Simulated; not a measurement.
# Dielectric function and optical constants of Li3SCl (model structure), part 2 of 3

Wanted: where Li3SCl (model structure) starts to absorb, how strongly, and its refractive index. The cell was made here by substitution or stacking, whether or not such a phase is known. It was built so: All Br replaced by Cl and O replaced by S in the Pm-3m structure of Li3BrO.

DFT, PBE, plane-wave PAW, default files, scalar-relativistic, independent-particle optical response without local fields.

So far. Step 3 (Ground state and bands): There is a gap, 4.09 eV on the path, so no carriers' term is needed. The cell is left with a pressure of 0.0 GPa after its relaxation.

## Step 4: Spectrum

The spectrum is a sum over vertical transitions between filled and empty bands at the fixed density, so many empty bands are needed.

This step: DFT, PBE, plane-wave PAW, default files, scalar-relativistic, independent-particle optical response without local fields.

Input file input.yaml:

```yaml
crystal:
  lattice:
    - [4.5914851977, 0.0, 0.0]
    - [0.0, 4.5914851977, 0.0]
    - [0.0, 0.0, 4.5914851977]
  atoms:
    - { symbol: Cl, position: [0.5, 0.5, 0.5] }
    - { symbol: S, position: [0.0, 0.0, 0.0] }
    - { symbol: Li, position: [0.0, 0.0, 0.5] }
    - { symbol: Li, position: [0.0, 0.5, 0.0] }
    - { symbol: Li, position: [0.5, 0.0, 0.0] }
kpoints:
  mp_grid: { grid: [5, 5, 5] }
scf:
  occupations: { method: fixed }
hamiltonian:
  xc: pbe
  pseudopotentials: { kind: paw }
output:
  optics:
    e_range: [0, 40]
    de: 0.05
    sigma: 0.1
    nscf_kmesh: { grid: [6, 6, 6] }
    bands: auto
```

Command:

```sh
dft run input.yaml --threads 2 --pin off --max-ram 5120MiB --backend cpu --events-out ev --progress --plain --runs-dir out
```

Numbers of over 12 decimals in the logs are rounded to 6 here.

Output:

```text
[...]
Crystal: 5 atoms, lattice volume = 96.796 Å³
Basis set: ecut = 420 eV, 1863 PW (Γ)
Bands: 16, of which v1, the nominal top of the filled ones, is band 11 counted from 1 (10 counted from 0)
Symmetry: 48 space group operations
[...]
k-points: 10 of 125
[...]
SCF iter   1: F=—  HF=-2602.494502 eV  |F-HF|=—  |Δ(HF+E_count)|=         —  Δρ=1.11e-3  dr2=3.33e-3  ethr=1.77e-3  ⟨swp⟩=4.6  Hψ=717  notcnv=0  defer=18
[...]
SCF iter   8: F=-2602.492620 eV  HF=-2602.492620 eV  |F-HF|=6.82e-12  |Δ(HF+E_count)|=  4.41e-10  Δρ=5.25e-8  dr2=2.38e-12  ethr=1.00e-12  ⟨swp⟩=8.4  Hψ=696  notcnv=0
SCF 1 converged in 8 iterations: F = -2602.492620 eV  dr2 = 2.38e-12
[...]
output.optics: what the bands over the 61 summed would add to eps1, eps2 and the energy-loss function is held between a lower and an upper bound (6 Lanczos steps). eps1, eps2 and their loss function (loss_summed_bands) are given on every row as the summed bands alone make them. Along an axis, on a row where the two bounds hold the loss function to about 1 % of the greater of itself and 0.5 % of |1/eps|, its cell (loss_completed) is given, with the completed eps1 and eps2 that it is formed of (a cell that is left empty reads nan in the table and null in the record). The two bounds hold it so along every axis on 606 of the 627 rows up to 31.300 eV; [rest of the remark cut]
SCF converged after 8 iterations
Free energy (F): -2602.492620 eV
[...]
Internal energy: -2602.492620 eV  (E = F + TS)
E sigma→0 (E₀):  -2602.492620 eV
Fermi energy:    0.778439 eV
[...]
--- Band table (eV; the first three rows and the last of 10) ---
  k-point 0: bands = [... 7 lower, -0.9247, 0.4792, 0.4792, 0.4792, 4.9043, 7.2677, 7.2677, 10.5664, ... 1 higher]
  k-point 1: bands = [... 7 lower, -0.7919, 0.1913, 0.3548, 0.3548, 5.5083, 7.3579, 7.6264, 9.3359, ... 1 higher]
  k-point 2: bands = [... 7 lower, -0.4419, -0.2483, 0.0145, 0.0145, 6.7919, 7.5455, 7.9516, 8.6565, ... 1 higher]
  k-point 9: bands = [... 7 lower, -0.8804, 0.1180, 0.1180, 0.3560, 6.4937, 6.9063, 6.9063, 9.0189, ... 1 higher]
```

Elapsed: 22 s, on 2 threads of Arm Neoverse V1, shared host; peak memory 0.7 GiB; 44 s of CPU time.

Numbers from this step:

```
electronic dielectric constant ε∞, mean over x, y and z (by symmetry where fewer were run) : 3.485
absorption onset, first axis (α over 10⁴ cm⁻¹, or the direct gap if that lies higher)      : 4.162 eV
main peak of Im epsilon, first axis                                                        : 7.927 eV
centre of weight of the strongest loss peak in the window                                  : 19.52 eV
least direct gap on the mesh                                                               : 4.162 eV
bands summed                                                                               : 61
spectra valid up to                                                                        : 31.33 eV
program's estimate of the k-sum error in Im epsilon                                        : 0.08 %
electrons in the f-sum                                                                     : 16.03
```

Some rows of optics.tsv:

```text
# chains_run = together
# ended_by = wanted_rows_settled
# boundable_up_to_ev = 31.329772
# wanted_up_to_ev = 23.020792
# change_inside_cells = 0.0001 (estimated)
# bound_at_0(xx yy zz) = bounded bounded bounded
# bounded_ranges_ev_xx = 0.000000-30.250000
# bounded_ranges_ev_yy = 0.000000-30.250000
# bounded_ranges_ev_zz = 0.000000-30.250000
0.000000	0.000000e0	0.000000e0	0.000000e0	0.000000e0	0.000000e0	0.000000e0	3.476032e0	3.476032e0	3.476032e0	-6.798782e-19	2.445257e-19	5.568590e-20	0.000000e0	0.000000e0	0.000000e0	3.484747e0	3.484747e0	3.484747e0	0.000000e0	0.000000e0	0.000000e0	0.000000e0	0.000000e0	0.000000e0
1.300000	0.000000e0	0.000000e0	0.000000e0	0.000000e0	0.000000e0	0.000000e0	3.564267e0	3.564267e0	3.564267e0	-7.309580e-19	2.522724e-19	5.829989e-20	0.000000e0	0.000000e0	0.000000e0	3.572985e0	3.572985e0	3.572985e0	0.000000e0	0.000000e0	0.000000e0	0.000000e0	0.000000e0	0.000000e0
2.600000	1.066258e-109	1.066258e-109	1.066258e-109	1.538830e-128	0.000000e0	0.000000e0	3.891530e0	3.891530e0	3.891530e0	-9.304903e-19	2.782839e-19	6.886409e-20	7.040791e-111	7.040791e-111	7.040791e-111	3.900259e0	3.900259e0	3.900259e0	1.066258e-109	1.066258e-109	1.066258e-109	7.009310e-111	7.009310e-111	7.009310e-111
3.900000	1.767493e-5	1.767493e-5	1.767493e-5	-3.308722e-24	0.000000e0	0.000000e0	4.933681e0	4.933681e0	4.933681e0	-1.571989e-18	3.157021e-19	1.168466e-19	7.261318e-7	7.261318e-7	7.261318e-7	4.942428e0	4.942428e0	4.942428e0	1.767493e-5	1.767493e-5	1.767493e-5	7.235639e-7	7.235639e-7	7.235639e-7
5.200000	3.696005e0	3.696005e0	3.696005e0	1.850372e-17	0.000000e0	0.000000e0	6.887597e0	6.887597e0	6.887597e0	-1.514743e-17	-1.537015e-18	-1.605708e-18	6.049163e-2	6.049163e-2	6.049163e-2	6.896369e0	6.896369e0	6.896369e0	3.696005e0	3.696005e0	3.696005e0	6.037216e-2	6.037216e-2	6.037216e-2
6.500000	2.149007e0	2.149007e0	2.149007e0	1.850372e-17	0.000000e0	0.000000e0	5.590769e0	5.590769e0	5.590769e0	-3.694019e-18	4.255318e-19	-6.256916e-19	5.990275e-2	5.990275e-2	5.990275e-2	5.599573e0	5.599573e0	5.599573e0	2.149007e0	2.149007e0	2.149007e0	5.973869e-2	5.973869e-2	5.973869e-2
7.800000	5.769997e0	5.769997e0	5.769997e0	-4.625929e-18	0.000000e0	0.000000e0	2.771188e0	2.771188e0	2.771188e0	9.157153e-18	-9.275854e-19	5.987678e-19	1.408266e-1	1.408266e-1	1.408266e-1	2.780033e0	2.780033e0	2.780033e0	5.769997e0	5.769997e0	5.769997e0	1.406580e-1	1.406580e-1	1.406580e-1
9.100000	3.025762e0	3.025762e0	3.025762e0	-6.938894e-18	2.312965e-18	0.000000e0	-5.559117e-1	-5.559117e-1	-5.559117e-1	2.382524e-18	3.556469e-19	-4.282600e-19	3.197036e-1	3.197036e-1	3.197036e-1	-5.470185e-1	-5.470185e-1	-5.470185e-1	3.025762e0	3.025762e0	3.025762e0	3.200353e-1	3.200353e-1	3.200353e-1
10.400000	3.413008e0	3.413008e0	3.413008e0	3.700743e-17	-9.251859e-18	0.000000e0	-1.468289e0	-1.468289e0	-1.468289e0	1.379021e-17	-3.713801e-18	2.122816e-18	2.472389e-1	2.472389e-1	2.472389e-1	-1.459338e0	-1.459338e0	-1.459338e0	3.413008e0	3.413008e0	3.413008e0	2.477091e-1	2.477091e-1	2.477091e-1
11.700000	1.445947e0	1.445947e0	1.445947e0	0.000000e0	0.000000e0	0.000000e0	1.644287e-1	1.644287e-1	1.644287e-1	1.454639e-18	-1.301570e-19	-5.912528e-20	6.827591e-1	6.827591e-1	6.827591e-1	1.734457e-1	1.734457e-1	1.734457e-1	1.445947e0	1.445947e0	1.445947e0	6.817783e-1	6.817783e-1	6.817783e-1
13.000000	7.923702e-1	7.923702e-1	7.923702e-1	0.000000e0	0.000000e0	5.782412e-19	-1.169202e-1	-1.169202e-1	-1.169202e-1	-9.932026e-20	-1.447056e-19	2.865780e-19	1.235143e0	1.235143e0	1.235143e0	-1.078265e-1	-1.078265e-1	-1.078265e-1	7.923702e-1	7.923702e-1	7.923702e-1	1.239091e0	1.239091e0	1.239091e0
14.300000	7.616078e-1	7.616078e-1	7.616078e-1	0.000000e0	0.000000e0	0.000000e0	-5.731514e-2	-5.731514e-2	-5.731514e-2	-1.980765e-19	-2.091438e-19	-2.804544e-20	1.305618e0	1.305618e0	1.305618e0	-4.813368e-2	-4.813368e-2	-4.813368e-2	7.616078e-1	7.616078e-1	7.616078e-1	1.307788e0	1.307788e0	1.307788e0
15.600000	5.282264e-1	5.282264e-1	5.282264e-1	-5.782412e-19	-2.891206e-19	0.000000e0	1.071407e-1	1.071407e-1	1.071407e-1	2.273973e-19	-2.733312e-19	1.598451e-19	1.818321e0	1.818321e0	1.818321e0	1.164222e-1	1.164222e-1	1.164222e-1	5.282264e-1	5.282264e-1	5.282264e-1	1.805425e0	1.805425e0	1.805425e0
16.900000	5.733152e-1	5.733152e-1	5.733152e-1	1.156482e-18	0.000000e0	0.000000e0	4.224693e-1	4.224693e-1	4.224693e-1	-1.995626e-19	1.325859e-20	-2.044703e-19	1.130419e0	1.130419e0	1.130419e0	4.318645e-1	4.318645e-1	4.318645e-1	5.733152e-1	5.733152e-1	5.733152e-1	1.112807e0	1.112807e0	1.112807e0
18.200000	6.360768e-1	6.360768e-1	6.360768e-1	0.000000e0	5.782412e-19	0.000000e0	2.033644e-1	2.033644e-1	2.033644e-1	9.348133e-19	-3.875586e-20	3.623065e-19	1.426339e0	1.426339e0	1.426339e0	2.128891e-1	2.128891e-1	2.128891e-1	6.360768e-1	6.360768e-1	6.360768e-1	1.413770e0	1.413770e0	1.413770e0
19.500000	2.954174e-1	2.954174e-1	2.954174e-1	0.000000e0	0.000000e0	0.000000e0	1.203342e-1	1.203342e-1	1.203342e-1	-2.019694e-19	-5.225289e-20	-2.107875e-20	2.903315e0	2.903315e0	2.903315e0	1.300064e-1	1.300064e-1	1.300064e-1	2.954174e-1	2.954174e-1	2.954174e-1	2.835832e0	2.835832e0	2.835832e0
20.800000	1.200466e-1	1.200466e-1	1.200466e-1	0.000000e0	0.000000e0	0.000000e0	3.242058e-1	3.242058e-1	3.242058e-1	-3.061465e-20	-3.534788e-20	-1.951490e-20	1.004401e0	1.004401e0	1.004401e0	3.340472e-1	3.340472e-1	3.340472e-1	1.200466e-1	1.200466e-1	1.200466e-1	9.527609e-1	9.527609e-1	9.527609e-1
22.100000	9.747661e-2	9.747661e-2	9.747661e-2	5.782412e-19	0.000000e0	0.000000e0	4.564964e-1	4.564964e-1	4.564964e-1	-3.468919e-19	5.430292e-20	-1.681080e-20	4.473648e-1	4.473648e-1	4.473648e-1	4.665329e-1	4.665329e-1	4.665329e-1	9.747661e-2	9.747661e-2	9.747661e-2	4.291200e-1	4.291200e-1	4.291200e-1
23.400000	6.898542e-2	6.898542e-2	6.898542e-2	1.445603e-19	0.000000e0	0.000000e0	5.427537e-1	5.427537e-1	5.427537e-1	-3.336167e-20	-1.290015e-20	1.869964e-21	2.304580e-1	2.304580e-1	2.304580e-1	5.530177e-1	5.530177e-1	5.530177e-1	6.898542e-2	6.898542e-2	6.898542e-2	2.221126e-1	2.221126e-1	2.221126e-1
24.700000	5.432071e-2	5.432071e-2	5.432071e-2	0.000000e0	0.000000e0	0.000000e0	5.797469e-1	5.797469e-1	5.797469e-1	-5.578796e-23	-2.318676e-20	-1.137820e-20	1.602110e-1	1.602110e-1	1.602110e-1	5.902802e-1	5.902802e-1	5.902802e-1	5.432071e-2	5.432071e-2	5.432071e-2	1.545918e-1	1.545918e-1	1.545918e-1
26.000000	4.071029e-2	4.071029e-2	4.071029e-2	0.000000e0	0.000000e0	0.000000e0	6.329821e-1	6.329821e-1	6.329821e-1	-8.954550e-21	-2.682862e-20	-7.400334e-21	1.011879e-1	1.011879e-1	1.011879e-1	6.438414e-1	6.438414e-1	6.438414e-1	4.071029e-2	4.071029e-2	4.071029e-2	9.781683e-2	9.781683e-2	9.781683e-2
27.300000	2.485791e-2	2.485791e-2	2.485791e-2	1.807004e-20	0.000000e0	0.000000e0	6.858819e-1	6.858819e-1	6.858819e-1	4.239469e-21	-2.801993e-20	-5.617426e-21	5.277106e-2	5.277106e-2	5.277106e-2	6.971483e-1	6.971483e-1	6.971483e-1	2.485791e-2	2.485791e-2	2.485791e-2	5.108136e-2	5.108136e-2	5.108136e-2
28.600000	1.795780e-2	1.795780e-2	1.795780e-2	5.646886e-21	0.000000e0	0.000000e0	7.120698e-1	7.120698e-1	7.120698e-1	-2.903430e-21	-2.154355e-20	-4.555958e-21	3.539418e-2	3.539418e-2	3.539418e-2	7.238706e-1	7.238706e-1	7.238706e-1	1.795780e-2	1.795780e-2	1.795780e-2	3.425027e-2	3.425027e-2	3.425027e-2
29.900000	1.278922e-2	1.278922e-2	1.278922e-2	0.000000e0	0.000000e0	4.517509e-21	7.473670e-1	7.473670e-1	7.473670e-1	-9.254457e-21	-1.825322e-20	-3.131535e-21	2.289017e-2	2.289017e-2	2.289017e-2	7.599299e-1	7.599299e-1	7.599299e-1	1.278922e-2	1.278922e-2	1.278922e-2	2.213981e-2	2.213981e-2	2.213981e-2
```

The Im ε, any direction has structure finer than the step of the table below, so its rows give means over 1 eV, whole bins alone (the curve runs from 0 to 30.2 eV). Peaks (eV: height): 5.6: 6.31, 6.8: 5.23, 7.9: 6.64, 10.1: 4.51, 11.8: 1.83.

Table of Im ε, any direction by photon energy; means over each step:

```
photon energy (eV)  Im ε, any direction
                 3                    0
                 4                0.217
                 5                 3.01
                 6                 3.46
                 7                 4.42
                 8                 5.51
                 9                 3.26
                10                 3.47
                11                 1.69
                12                 1.48
                13                0.893
                14                0.822
                15                0.638
                16                0.480
                17                0.602
                18                0.663
                19                0.434
                20                0.193
                21                0.114
                22               0.1000
                23               0.0762
                24               0.0800
                25               0.0502
                26               0.0418
                27               0.0278
                28               0.0294
                29               0.0160
```

Table of Re ε, any direction by photon energy:

photon energy (eV), Re ε, any direction and a bar from the least value:
```
        0       3.48 ##################
        1       3.54 ##################
        2       3.71 ###################
        3       4.09 #####################
        4       5.15 #########################
        5       6.57 ##############################
        6       1.54 ###########
        7       2.85 ################
        8       0.72 ########
        9      -0.70 ##
       10       0.87 ########
       11      -1.30 
       12      -0.49 ###
       13      -0.11 #####
       14      -0.09 #####
       15       0.01 #####
       16       0.22 ######
       17       0.46 #######
       18       0.17 ######
       19       0.05 #####
       20       0.20 ######
       21       0.37 ######
       22       0.46 #######
       23       0.52 #######
       24       0.57 #######
       25       0.61 #######
       26       0.64 #######
       27       0.68 ########
       28       0.71 ########
       29       0.74 ########
       30       0.76 ########
```

Refractive index n and extinction k against photon energy:

```
photon energy (eV)      n        k
                 0   1.87        0
                 1   1.88        0
                 2   1.93        0
                 3   2.02        0
                 4   2.27   4.9e-4
                 5   2.61    0.486
                 6   1.55    0.928
                 7   2.06     1.18
                 8   1.89     1.69
                 9   1.11     1.39
                10   1.57     1.26
                11  0.589     1.28
                12  0.780     1.05
                13  0.588    0.674
                14  0.611    0.679
                15  0.579    0.572
                16  0.609    0.384
                17  0.782    0.393
                18  0.650    0.500
                19  0.483    0.432
                20  0.484    0.179
                21  0.611   0.0863
                22  0.680   0.0744
                23  0.727   0.0563
                24  0.760   0.0581
                25  0.779   0.0315
                26  0.803   0.0254
                27  0.826   0.0166
                28  0.841   0.0216
                29  0.858  0.00873
                30  0.873  0.00675
```

Table of loss function −Im 1/ε at q → 0, any direction by energy loss; read off at these points:

```
energy loss (eV)  loss function −Im 1/ε at q → 0, any direction
             4.0                                         8.4e-5
             5.0                                         0.0512
             6.0                                          0.270
             7.0                                          0.153
             8.0                                          0.155
             9.0                                          0.308
             9.4                                          0.545
            10.0                                          0.240
            11.0                                          0.380
            11.5                                          0.941
            12.0                                          0.561
            13.0                                           1.24
            14.0                                           1.19
            15.0                                           1.51
            15.8                                           1.86
            16.0                                           1.74
            17.0                                           1.05
            18.0                                           1.44
            19.0                                           2.37
            19.8                                           3.19
            20.0                                           2.45
            21.0                                          0.726
            22.0                                          0.463
            23.0                                          0.290
            24.0                                          0.261
            25.0                                          0.133
            26.0                                         0.0978
            27.0                                         0.0588
            28.0                                         0.0726
            29.0                                         0.0276
            30.0                                         0.0203
```

Values under 1 per cm are given as 1. The absorption coefficient, any direction by photon energy:

```
photon energy (eV)  absorption coefficient, any direction (1/cm)
                 0                                             1
                 1                                             1
                 2                                             1
                 3                                             1
                 4                                           198
                 5                                         2.5e5
                 6                                         5.6e5
                 7                                         8.4e5
                 8                                         1.4e6
                 9                                         1.3e6
                10                                         1.3e6
                11                                         1.4e6
                12                                         1.3e6
                13                                         8.9e5
                14                                         9.6e5
                15                                         8.7e5
                16                                         6.2e5
                17                                         6.8e5
                18                                         9.1e5
                19                                         8.3e5
                20                                         3.6e5
                21                                         1.8e5
                22                                         1.7e5
                23                                         1.3e5
                24                                         1.4e5
                25                                         79871
                26                                         66816
                27                                         45388
                28                                         61371
                29                                         25646
                30                                         20524
```

At chosen wavelengths:

```
wavelength (nm)     n      k  R (%)        1/α
           1064  1.89  0.000    9.4  over 1 mm
            633  1.92  0.000   10.0  over 1 mm
            532  1.95  0.000   10.4  over 1 mm
            365  2.09  0.000   12.4  over 1 mm
            308  2.28  0.003   15.3     7.9 µm
            248  2.61  0.486   21.3      41 nm
            193  2.20  0.358   15.2      43 nm
```

Rows near the edge hang on the gap, which this functional as a rule makes too small, and phonon-assisted absorption is left out.

Through 1 µm of it, D65 light comes out colourless (x = 0.314, y = 0.331; 81 % transmitted).

The f-sum over the summed bands holds 16.0 of the cell's 22 electrons outside the frozen cores, 10 of which lie in bands more than 12 eV below the Fermi level, whose transitions come at higher energies. Up to 30 eV the strength has a mean oscillator energy of 8.8 eV, close to the main peak.

(Continued in part 3 of 3.)

[Logs are printed without paths, hosts, clocks, repeated set-up lines and the standing remarks that a program may print on its own settings, such as how far it seeks lower states.]

[Hosts, paths, dates, database ids (printed as entryN), source tags and the programs' standing remarks are cut or masked in the printed files.]
